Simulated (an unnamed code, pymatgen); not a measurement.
## What does Be3TlN look like in a diffractometer?

Space group Pm-3m (no. 221), a = 3.7789 Å.

| site | atom | x | y | z |
| --- | --- | --- | --- | --- |
| 1a | Tl | 0 | 0 | 0 |
| 1b | N | 1/2 | 1/2 | 1/2 |
| 3c | Be | 1/2 | 0 | 1/2 |

The structure is made up (other elements in a known structure type) and was relaxed with DFT (PBE) in that symmetry; it need not be stable.

Q: Which lines appear with neutrons of λ = 1.909 Å between 5° and 90°, and how strong are they (lines of intensity 0.5 or more; no thermal factor)?

| 2θ (°) | d (Å) | I | hkl |
| --- | --- | --- | --- |
| 29.261 | 3.7789 | 14.5 | 100 |
| 41.858 | 2.6721 | 23.0 | 110 |
| 51.888 | 2.1818 | 51.4 | 111 |
| 60.685 | 1.8895 | 100.0 | 200 |
| 68.777 | 1.6900 | 13.6 | 210 |
| 76.443 | 1.5427 | 18.2 | 211 |

The strongest lines are 200 at 60.69°, 111 at 51.89° and 110 at 41.86°. These are simulated lines (pymatgen; kinematic powder neutron diffraction, constant wavelength, bound coherent scattering lengths of natural elements, Lorentz factor 1/(sin² θ cos θ), nuclear scattering alone).

Intensity goes as |F|² × multiplicity × Lorentz factor, with F = Σ b exp(−B s²) × Σ exp 2πi(hx + ky + lz) over the elements, s = sin θ/λ (b in fm):

| hkl | s (Å⁻¹) | Tl: b·T × phase sum | N: b·T × phase sum | Be: b·T × phase sum | abs F | m | L | I |
| --- | --- | --- | --- | --- | --- | --- | --- | --- |
| 200 | 0.265 | 8.78 × (1.00) | 9.36 × (1.00) | 7.79 × (3.00) | 41.5 | 6 | 4.5 | 100.0 |
| 210 | 0.296 | 8.78 × (1.00) | 9.36 × (-1.00) | 7.79 × (-1.00) | 8.4 | 24 | 3.8 | 13.6 |
| 110 | 0.187 | 8.78 × (1.00) | 9.36 × (1.00) | 7.79 × (-1.00) | 10.3 | 12 | 8.4 | 23.0 |

For 200, |F| is 100 % of what all atoms in phase would give; for 210 it is 20 %.

Measured cost of the runs behind these results (Be3TlN), all on 4 threads of Arm Neoverse V1, shared host:

| program | run | level | atoms | k-mesh | cutoff | wall time |
| --- | --- | --- | --- | --- | --- | --- |
| pymatgen | neutron powder pattern | – | – | – | – | 1.3 s |
| unnamed code | cell relaxation | PBE | 5 | 7×7×7 | 420 eV | 1.9 s |

[A formula made up here can match a known compound.]
